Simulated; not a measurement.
# 1T-MgF2 bilayer (AA) in a perpendicular field

Wanted: the out-of-plane response of the 1T-MgF2 bilayer (AA). A positive field points along +c.

Program: an electronic-structure code. Level of theory: plane-wave DFT, PBE-D3(BJ), built-in PAW. Results are calculated unless marked as measured.

### 1. The structure

The cell holds 6 atoms: 4 F and 2 Mg. Its edges and angles: a = 3.100 Å, b = 3.100 Å, c = 43.578 Å, α = 90.0°, β = 90.0°, γ = 120.0°. Regions: layer 1: 1T-MgF2, 3 atoms (2 F and 1 Mg); layer 2: 1T-MgF2, 3 atoms (2 F and 1 Mg). Vacuum lies along c.

Structure file:

```cif
data_structure
_symmetry_space_group_name_H-M 'P 1'
_symmetry_Int_Tables_number 1
_cell_length_a 3.1000
_cell_length_b 3.1000
_cell_length_c 43.5777
_cell_angle_alpha 90.000
_cell_angle_beta 90.000
_cell_angle_gamma 120.000
_cell_volume 362.68
loop_
_atom_site_label
_atom_site_type_symbol
_atom_site_fract_x
_atom_site_fract_y
_atom_site_fract_z
_atom_site_occupancy
F1 F 0.66667 0.33333 0.42797 1
Mg2 Mg 0.00000 0.00000 0.44850 1
F3 F 0.33333 0.66667 0.46902 1
F4 F 0.66667 0.33333 0.53098 1
Mg5 Mg 0.00000 0.00000 0.55150 1
F6 F 0.33333 0.66667 0.57203 1
```

### 2. Relaxation

The starting cell is a guess, so the in-plane lattice and the atoms are relaxed first, with the slab cut off from its images along the normal.

The input, input.yaml:

```yaml
crystal:
  lattice:
    - [3.1, 0.0, 0.0]
    - [-1.55, 2.6846787517, 0.0]
    - [0.0, 0.0, 43.577708762]
  atoms:
    - { symbol: F, position: [0.6666666667, 0.3333333333, 0.427971101] }
    - { symbol: Mg, position: [0.0, 0.0, 0.4484959798] }
    - { symbol: F, position: [0.3333333333, 0.6666666667, 0.4690208586] }
    - { symbol: F, position: [0.6666666667, 0.3333333333, 0.5309791414] }
    - { symbol: Mg, position: [0.0, 0.0, 0.5515040202] }
    - { symbol: F, position: [0.3333333333, 0.6666666667, 0.572028899] }
  periodic: [true, true, false]
kpoints:
  mp_grid: { grid: [12, 12, 1] }
hamiltonian:
  xc: pbe
  dispersion: d3bj
scf:
  occupations: { method: fermi_dirac, width: 0.05 }
  convergence: { dr2_threshold: 1.0e-09 }
relax:
  f_tol: 0.004
  max_steps: 90
  cell: {}
output:
  write_potential: true
  write_density: true
  volumetric_format: npy
```

Started as:

```
$ dft run input.yaml --threads 2 --pin off --max-ram 3072MiB --backend cpu --events-out ev --progress --plain --runs-dir out
```

Numbers of over 12 decimals in the logs are rounded to 6 here.

Log:

```text
Warning: relax.cell: scf.convergence.dr2_threshold = 1e-9 eV is looser than the 2.26446025436e-10 eV advised for a relaxation that steers and ends on the stress (1e-10 eV for each atom of the cell: 6, times the square of relax.cell.stress_2d_tol = 0.05 N/m over 16.3 Å (the atoms' height at the walk's start and 5 Å past either face), 3.072e-2 GPa, over a crystal's default 0.05). What an SCF threshold leaves in a stress goes as its square root, and in the free energy as the threshold itself, and one threshold admits the most on a small cell: [figures from the program's tests cut] Set scf.convergence.dr2_threshold to 2.26446025436e-10 eV or tighter. [rest of the remark cut]
Engine: dft, x86_64-unknown-linux-gnu
Pseudopotentials: kind: paw
Pseudopotential: F, paw, valence charge 7, recommended cutoff 420 eV (normal), F.paw
Pseudopotential: Mg, paw, valence charge 10, recommended cutoff 420 eV (normal), Mg.paw
Functional definition: PBE
  parameter kappa = 0.804
  parameter beta = 0.066725
  exchange = pbe_x(kappa = kappa, mu = beta*pi^2/3)
  correlation = pbe_c(beta = beta)
Crystal: 6 atoms, lattice volume = 362.676 Å³
Basis set: ecut = 420 eV, 7057 PW (Γ), exchange–correlation on 48×48×600 points (8 copies of the dense FFT grid, shifted against one another)
Bands: 30, of which v1, the nominal top of the filled ones, is band 24 counted from 1 (23 counted from 0)
Symmetry: 12 space group operations
Space group: P-3m1 (ITA 164), of the structure as read, at distance tolerance 7.1e-5 Å
k-points: 19 of 144
Non-local potential: F, projectors of the file, l = 0: 2, l = 1: 2, l = 2: 1
Non-local potential: Mg, projectors of the file, l = 0: 3, l = 1: 2, l = 2: 1
PAW form: soft (Blöchl's): semilocal exchange-correlation on the pseudo side does not see the compensation charge
PAW one-centre angular grid: F, 110 points (default); XC on 64 Gauss nodes
PAW one-centre angular grid: Mg, 110 points (default); XC on 64 Gauss nodes
Initial density: superposition of atomic densities (neutral atoms: chi_scale 0, normalization atom), corrected by the library's trained network
Initial wavefunctions: pseudopotential atomic-orbital guess
Functional: x = pbe(κ = 0.804, μ = 0.219515), c = pbe(β = 0.066725)
SCF iter   1: F=—  HF=-7091.021036 eV  |F-HF|=—  |Δ(HF+E_count)|=         —  Δρ=6.20e-4  dr2=8.65e-4  ethr=1.77e-3  ⟨swp⟩=12.1  Hψ=3558  notcnv=0
preconditioner: auto → Resta (q_TF=auto, 1.948 Å⁻¹)  ε∞=1.4  [insulator: Δε(μ)=7.205 eV  Ē_g=17.500 eV  σ=0.050 eV  W_gap=1.00  n_scr=26 (ndim 8)  ℏωp=11.0 eV  f_vac=0.793  D(μ)=0.00/eV (n_scr^D=0)  ε∞_Penn≈1.4  vacuum switching on, ρ_ref=2.2e-2 e/Å³]
SCF iter   2: F=—  HF=-7091.022419 eV  |F-HF|=—  |Δ(HF+E_count)|=   1.38e-3  Δρ=3.16e-4  dr2=1.77e-4  ethr=1.80e-6  ⟨swp⟩=4.0  Hψ=1758  notcnv=0  defer=22
SCF iter   3: F=—  HF=-7091.022621 eV  |F-HF|=—  |Δ(HF+E_count)|=   2.02e-4  Δρ=1.77e-4  dr2=7.25e-5  ethr=3.69e-7  ⟨swp⟩=2.7  Hψ=1020  notcnv=0  defer=22
SCF iter   4: F=—  HF=-7091.022592 eV  |F-HF|=—  |Δ(HF+E_count)|=   2.90e-5  Δρ=2.20e-5  dr2=1.29e-6  ethr=1.51e-7  ⟨swp⟩=2.7  Hψ=967  notcnv=0  defer=22
SCF iter   5: F=—  HF=-7091.022573 eV  |F-HF|=—  |Δ(HF+E_count)|=   1.92e-5  Δρ=5.87e-6  dr2=7.66e-8  ethr=2.68e-9  ⟨swp⟩=3.1  Hψ=1240  notcnv=0  defer=22
SCF iter   6: F=—  HF=-7091.022573 eV  |F-HF|=—  |Δ(HF+E_count)|=   2.68e-7  Δρ=3.77e-6  dr2=3.17e-8  ethr=1.60e-10  ⟨swp⟩=2.7  Hψ=1053  notcnv=0  defer=22
SCF iter   7: F=—  HF=-7091.022573 eV  |F-HF|=—  |Δ(HF+E_count)|=   6.21e-8  Δρ=7.97e-7  dr2=1.31e-9  ethr=6.60e-11  ⟨swp⟩=2.9  Hψ=962  notcnv=0  defer=22
SCF iter   8: F=-7091.022573 eV  HF=-7091.022573 eV  |F-HF|=3.97e-10  |Δ(HF+E_count)|=   3.13e-8  Δρ=1.72e-7  dr2=5.55e-11  ethr=2.08e-12  ⟨swp⟩=10.7  Hψ=3972  notcnv=0
SCF 1 converged in 8 iterations: F = -7091.022573 eV  dr2 = 5.55e-11
  greatest PAW one-centre occupation: 1.000 electrons in one spin orbital (limit 2), on the Mg atom at site 4 (counted from 0), in its partial waves of l = 0
relax step   1: F+E_penalty+E_count = -7091.02257311 eV  Δ(F+E_penalty+E_count) = +0.000e0 eV  max|allowed force component| = 5.239e-1 eV/Å  Δτ_max = 0.0000 Å  P = +2.020 N/m  Ω = 362.676 Å³  fix = [c, alpha, beta]  reactions: c +0.000 N/m  (8 SCF iters, accepted)
Crystal: 6 atoms, lattice volume = 359.080 Å³
Basis set: ecut = 420 eV, 6961 PW (Γ), exchange–correlation on 48×48×600 points (8 copies of the dense FFT grid, shifted against one another)
Initial density: handed on by an earlier stage of this run
Initial wavefunctions: those handed on with the density
iter 1 solved again at ethr=1.67e-4 eV; its pass at ethr=3.10e-3 eV (dr2=8.01e-2 eV) is discarded
SCF iter   1: F=—  HF=-7091.082834 eV  |F-HF|=—  |Δ(HF+E_count)|=         —  Δρ=5.40e-3  dr2=8.01e-2  ethr=1.67e-4  ⟨swp⟩=2.6  Hψ=3813  notcnv=0  defer=1
preconditioner: auto → Resta (q_TF=auto, 1.951 Å⁻¹)  ε∞=1.4  [insulator: Δε(μ)=7.206 eV  Ē_g=17.637 eV  σ=0.050 eV  W_gap=1.00  n_scr=26 (ndim 8)  ℏωp=11.1 eV  f_vac=0.799  D(μ)=0.00/eV (n_scr^D=0)  ε∞_Penn≈1.4  vacuum switching on, ρ_ref=2.3e-2 e/Å³]
SCF iter   2: F=—  HF=-7091.065475 eV  |F-HF|=—  |Δ(HF+E_count)|=   1.74e-2  Δρ=2.44e-3  dr2=1.20e-2  ethr=1.67e-4  ⟨swp⟩=3.5  Hψ=1064  notcnv=0
SCF iter   3: F=—  HF=-7091.065995 eV  |F-HF|=—  |Δ(HF+E_count)|=   5.20e-4  Δρ=5.84e-4  dr2=5.66e-4  ethr=2.49e-5  ⟨swp⟩=2.9  Hψ=997  notcnv=0
SCF iter   4: F=—  HF=-7091.066241 eV  |F-HF|=—  |Δ(HF+E_count)|=   2.46e-4  Δρ=3.71e-4  dr2=2.62e-4  ethr=1.18e-6  ⟨swp⟩=2.9  Hψ=1129  notcnv=0  defer=1
SCF iter   5: F=—  HF=-7091.066169 eV  |F-HF|=—  |Δ(HF+E_count)|=   7.23e-5  Δρ=3.73e-5  dr2=3.34e-6  ethr=5.45e-7  ⟨swp⟩=2.3  Hψ=906  notcnv=0  defer=1
SCF iter   6: F=—  HF=-7091.066130 eV  |F-HF|=—  |Δ(HF+E_count)|=   3.81e-5  Δρ=2.32e-5  dr2=9.08e-7  ethr=6.96e-9  ⟨swp⟩=3.5  Hψ=1174  notcnv=0  defer=1
SCF iter   7: F=—  HF=-7091.066130 eV  |F-HF|=—  |Δ(HF+E_count)|=   1.37e-7  Δρ=5.34e-6  dr2=3.79e-8  ethr=1.89e-9  ⟨swp⟩=2.8  Hψ=909  notcnv=0  defer=1
SCF iter   8: F=—  HF=-7091.066130 eV  |F-HF|=—  |Δ(HF+E_count)|=   1.73e-8  Δρ=1.20e-6  dr2=2.95e-9  ethr=7.89e-11  ⟨swp⟩=3.0  Hψ=1075  notcnv=0  defer=1
SCF iter   9: F=-7091.066130 eV  HF=-7091.066130 eV  |F-HF|=1.82e-12  |Δ(HF+E_count)|=   1.39e-9  Δρ=1.51e-7  dr2=4.59e-11  ethr=2.08e-12  ⟨swp⟩=10.3  Hψ=3917  notcnv=0
SCF 2 converged in 9 iterations: F = -7091.066130 eV  dr2 = 4.59e-11
[...]
SCF iter   2: F=—  HF=-7091.073640 eV  |F-HF|=—  |Δ(HF+E_count)|=   1.05e-2  Δρ=2.20e-3  dr2=9.28e-3  ethr=1.12e-4  ⟨swp⟩=2.7  Hψ=919  notcnv=0
SCF iter   3: F=—  HF=-7091.074301 eV  |F-HF|=—  |Δ(HF+E_count)|=   6.62e-4  Δρ=4.55e-4  dr2=2.66e-4  ethr=1.93e-5  ⟨swp⟩=2.4  Hψ=984  notcnv=0
SCF iter   4: F=—  HF=-7091.074453 eV  |F-HF|=—  |Δ(HF+E_count)|=   1.51e-4  Δρ=3.07e-4  dr2=2.28e-4  ethr=5.54e-7  ⟨swp⟩=2.9  Hψ=1105  notcnv=0
SCF iter   5: F=—  HF=-7091.074392 eV  |F-HF|=—  |Δ(HF+E_count)|=   6.05e-5  Δρ=3.58e-5  dr2=2.78e-6  ethr=4.76e-7  ⟨swp⟩=2.4  Hψ=872  notcnv=0
SCF iter   6: F=—  HF=-7091.074438 eV  |F-HF|=—  |Δ(HF+E_count)|=   4.57e-5  Δρ=1.65e-5  dr2=6.28e-7  ethr=5.79e-9  ⟨swp⟩=3.4  Hψ=1212  notcnv=0
SCF iter   7: F=—  HF=-7091.074438 eV  |F-HF|=—  |Δ(HF+E_count)|=   1.13e-7  Δρ=4.69e-6  dr2=7.36e-8  ethr=1.31e-9  ⟨swp⟩=2.7  Hψ=937  notcnv=0
SCF iter   8: F=—  HF=-7091.074438 eV  |F-HF|=—  |Δ(HF+E_count)|=   1.22e-8  Δρ=8.57e-7  dr2=1.04e-9  ethr=1.53e-10  ⟨swp⟩=2.8  Hψ=1006  notcnv=0
SCF iter   9: F=-7091.074438 eV  HF=-7091.074438 eV  |F-HF|=1.01e-10  |Δ(HF+E_count)|=   2.16e-9  Δρ=1.59e-7  dr2=3.66e-11  ethr=2.08e-12  ⟨swp⟩=9.9  Hψ=3853  notcnv=0
SCF 3 converged in 9 iterations: F = -7091.074438 eV  dr2 = 3.66e-11
relax step   3: F+E_penalty+E_count = -7091.07443787 eV  Δ(F+E_penalty+E_count) = -8.308e-3 eV  max|allowed force component| = 2.873e-2 eV/Å  Δτ_max = 0.0990 Å  P = +0.572 N/m  Ω = 359.581 Å³  energy of the carried Pulay correction = +2.454e-3 eV  fix = [c, alpha, beta]  reactions: c +0.000 N/m  (9 SCF iters, accepted)
[...]
relax step   4: F+E_penalty+E_count = -7091.07428448 eV  Δ(F+E_penalty+E_count) = +1.534e-4 eV  max|allowed force component| = 3.825e-3 eV/Å  Δτ_max = 0.0085 Å  P = +0.203 N/m  Ω = 360.650 Å³  energy of the carried Pulay correction = +1.604e-3 eV  fix = [c, alpha, beta]  reactions: c +0.000 N/m  (7 SCF iters, accepted)
[...]
relax step   5: F+E_penalty+E_count = -7091.07382941 eV  Δ(F+E_penalty+E_count) = +4.551e-4 eV  max|allowed force component| = 6.898e-4 eV/Å  Δτ_max = 0.0047 Å  P = +0.010 N/m  Ω = 361.374 Å³  energy of the carried Pulay correction = +1.029e-3 eV  fix = [c, alpha, beta]  reactions: c +0.000 N/m  (7 SCF iters, accepted)
Initial wavefunctions: pseudopotential atomic-orbital guess (no wavefunctions were taken with the density)
iter 1 solved again at ethr=1.70e-7 eV; its pass at ethr=3.10e-3 eV (dr2=8.18e-5 eV) is discarded
SCF iter   1: F=—  HF=-7091.072868 eV  |F-HF|=—  |Δ(HF+E_count)|=         —  Δρ=1.76e-5  dr2=1.65e-7  ethr=1.70e-7  ⟨swp⟩=6.5  Hψ=6229  notcnv=0
preconditioner: auto → Resta (q_TF=auto, 1.949 Å⁻¹)  ε∞=1.4  [insulator: Δε(μ)=7.177 eV  Ē_g=17.636 eV  σ=0.050 eV  W_gap=1.00  n_scr=26 (ndim 8)  ℏωp=11.0 eV  f_vac=0.792  D(μ)=0.00/eV (n_scr^D=0)  ε∞_Penn≈1.4  vacuum switching on, ρ_ref=2.3e-2 e/Å³]
SCF iter   2: F=—  HF=-7091.072883 eV  |F-HF|=—  |Δ(HF+E_count)|=   1.48e-5  Δρ=7.52e-6  dr2=5.01e-8  ethr=3.44e-10  ⟨swp⟩=3.5  Hψ=1414  notcnv=0
SCF iter   3: F=—  HF=-7091.072883 eV  |F-HF|=—  |Δ(HF+E_count)|=   2.79e-8  Δρ=3.69e-6  dr2=6.17e-9  ethr=1.04e-10  ⟨swp⟩=2.3  Hψ=867  notcnv=0
SCF iter   4: F=-7091.072883 eV  HF=-7091.072883 eV  |F-HF|=2.63e-10  |Δ(HF+E_count)|=   8.90e-9  Δρ=1.88e-7  dr2=4.04e-11  ethr=2.08e-12  ⟨swp⟩=14.5  Hψ=4805  notcnv=0
SCF 6 converged in 4 iterations: F = -7091.072883 eV  dr2 = 4.04e-11
relax step   6: F+E_penalty+E_count = -7091.07288325 eV  Δ(F+E_penalty+E_count) = +9.462e-4 eV  max|allowed force component| = 7.098e-4 eV/Å  Δτ_max = 0.0000 Å  P = -0.020 N/m  Ω = 361.374 Å³  fix = [c, alpha, beta]  reactions: c -0.000 N/m  stress off target by 2.01e-2 N/m on what of the cell is left free  SCF on the basis re-selected at this cell (its energy is not comparable with the rows above)  (4 SCF iters)
basis re-selected at this cell: Δ(F+E_penalty+E_count) = +9.462e-4 eV, ΔP = -0.031 N/m vs the last step (what re-selecting the basis moved, of the pressure what is left beyond the Pulay correction that the steps carried, after the strain that the cell walked since its last selection, with what the two solves' SCF thresholds leave and, on support functions, any second-order correction that the steps lacked; it is no m [...]
WARN: The output density's exchange-correlation potential varies sharply where the density is thin. Do not read a vacuum level from v_tot or v_xc, or from such a field of the output density. On a cell that repeats whose density bears no net charge and no dipole along the vacuum's axis use v_es (v_loc + v_h of the components); under efield.dipole_correction with no amplitude use v_es + v_field, which holds any externa [...]
SCF converged after 4 iterations
Free energy (F): -7091.072883 eV
Harris-Foulkes:  -7091.072883 eV  (|F-HF|=2.63e-10)
Internal energy: -7091.072883 eV  (E = F + TS)
E sigma→0 (E₀):  -7091.072883 eV
Fermi energy:    -6.006261 eV
--- Per-component energies (eV) ---
  E_band       = -1389.490424
  E_kinetic    = 985.566992
  E_local      = -211156.772043  (includes V_loc(G=0)·N_el)
  E_nonlocal   = 483.334413
  E_hartree    = 104553.495540
  E_xc         = -380.448776
  E_vxc        = -488.122896  (∫ρ·V_xc dr)
  E_paw        = -1387.442976  (= ΣΔE_a)
  E_vpaw       = -320.496433  (= ΣTr[D̂ρ^β])
  E_aug_tail   = 0.008367  (compensation charges beyond the density's cutoff)
  E_ewald      = 99811.793572
  E_disp       = -0.607972  (pairwise vdW)
  E_smearing   = -0.000000  (= −TS)
  E_closure    = 0.000000  (closes the sum)
  Σ components = -7091.072883   (vs F -7091.072883, Δ=0.00e0)
--- Forces (eV/Å), atoms counted from 1 ---
  atom   1  F      0.00000000    -0.00000000     0.00037496
  atom   2  Mg    -0.00000000    -0.00000000     0.00070976
  atom   3  F      0.00000000     0.00000000     0.00004376
  atom   4  F     -0.00000000    -0.00000000    -0.00004376
  atom   5  Mg    -0.00000000     0.00000000    -0.00070976
  atom   6  F      0.00000000     0.00000000    -0.00037496
  max |Σ_I F_I| component: 1.16e-18 eV/Å
--- 2D stress c σ (N/m, compression-positive) ---
       -0.020138       0.000000      -0.000000
        0.000000      -0.020138      -0.000000
       -0.000000      -0.000000      -0.000000
  P = ½ c Tr σ = -0.0201 N/m
--- Band table (eV; the first three rows and the last of 19) ---
  k-point 0: bands = [... 20 lower, -10.1943, -10.1684, -10.1684, -9.7880, -2.5090, -1.7775 (-1.7775°), -0.5932 (-0.5932°), 0.0095 (-0.0243°?), ... 2 higher]
  k-point 1: bands = [... 20 lower, -10.2092, -10.1792, -10.1014, -9.7401, -2.2603, -1.5672 (-1.5672°), -0.4516 (-0.4516°), 0.1609 (0.1243°?), ... 2 higher]
  k-point 2: bands = [... 20 lower, -10.2499, -10.2106, -9.9404, -9.6874, -1.5871, -0.9876 (-0.9876°), -0.0352 (-0.0352°), 0.6109 (0.5671°?), ... 2 higher]
  k-point 18: bands = [... 20 lower, -10.1511, -10.1511, -9.9720, -9.9720, 3.3569, 4.0799, 4.2654, 4.2654, ... 2 higher]
  ° read free of the cell's end (the report's vacuum.weakly_bound_levels)
  °? not known for the slab's own: over its row's bound_up_to_ev there, or no deeper under its free states than its continued_xc_part_ev in size
--- Relaxed structure (5 steps of the walk, 5 accepted, 1 SCFs on fresh bases) ---
  F+E_penalty+E_count = -7091.07288325 eV   max|allowed force component| = 7.098e-4 eV/Å   (the final SCF, on the basis selected at the relaxed cell)
  cell:  # Å, volume = 361.3744 Å³
    - [3.094434, 0.0, 0]
    - [-1.547217, 2.679858, 0]
    - [0, 0, 43.577708762]
  atoms:
    - { symbol: F, position: [0.666667, 0.333333, 0.427268] }
    - { symbol: Mg, position: [1.4878394002134288e-19, 2.975678800426793e-19, 0.448991] }
    - { symbol: F, position: [0.333333, 0.666667, 0.470606] }
    - { symbol: F, position: [0.666667, 0.333333, 0.529394] }
    - { symbol: Mg, position: [-1.4878394002134216e-19, -2.975678800426802e-19, 0.551009] }
    - { symbol: F, position: [0.333333, 0.666667, 0.572732] }
```

The job ended after 23 s (2 threads of Intel Xeon Platinum 8375C at 2.90GHz (Ice Lake), shared host; peak memory 0.7 GiB).

Step by step:

```csv
step,energy less that of the first step (eV),largest force component (eV/Å),volume (Å³)
1,0.0000,0.5239,362.68
2,-0.0436,0.1918,359.08
3,-0.0519,0.0287,359.58
4,-0.0517,0.0038,360.65
5,-0.0513,0.0007,361.37
6*,-0.0503,0.0007,361.37
```

Relaxation steps marked * repeat the geometry before them on a plane-wave basis chosen anew for their cell, so energy and pressure can jump there.

Forces are held to the 12 operations that the run works with; a distortion that breaks them can't arise in this run.

```csv
cell as run,before,after,change
a (Å),3.100,3.094,-0.2 %
b (Å),3.100,3.094,-0.2 %
```

The atoms that moved most (Å, along periodic axes as changes of fractional coordinates times the final cell, across vacuum about the mean position):

```csv
atom,dx,dy,dz,length
F3,0.000,0.000,0.069,0.069
F4,0.000,0.000,-0.069,0.069
F1,0.000,0.000,-0.031,0.031
F6,0.000,0.000,0.031,0.031
Mg5,0.000,0.000,-0.022,0.022
Mg2,0.000,0.000,0.022,0.022
```

Final coordinates:

```xyz
6
Lattice="3.0944 0.0000 0.0000 -1.5472 2.6799 0.0000 0.0000 0.0000 43.5777" Properties=species:S:1:pos:R:3
F     1.5472    0.8933   18.6194
Mg    0.0000    0.0000   19.5660
F     0.0000    1.7866   20.5079
F     1.5472    0.8933   23.0698
Mg    0.0000    0.0000   24.0117
F     0.0000    1.7866   24.9583
```

This step gave:

```yaml
gap_on_the_k_mesh: 7.177 eV
```

The lattice constant a goes from 3.100 to 3.094 Å.

[end of part 1 of 3]

[Logs are printed without paths, hosts, clocks, repeated set-up lines and the standing remarks that a program may print on its own settings, such as how far it seeks lower states.]

[Hosts, paths, dates, database ids (printed as entryN), source tags and the programs' standing remarks are cut or masked in the printed files.]

[Maps of the electrostatic potential energy from the program leave out the sawtooth potential of an applied field or a dipole correction, so their vacuum need not be flat; planar profiles and work functions include it.]
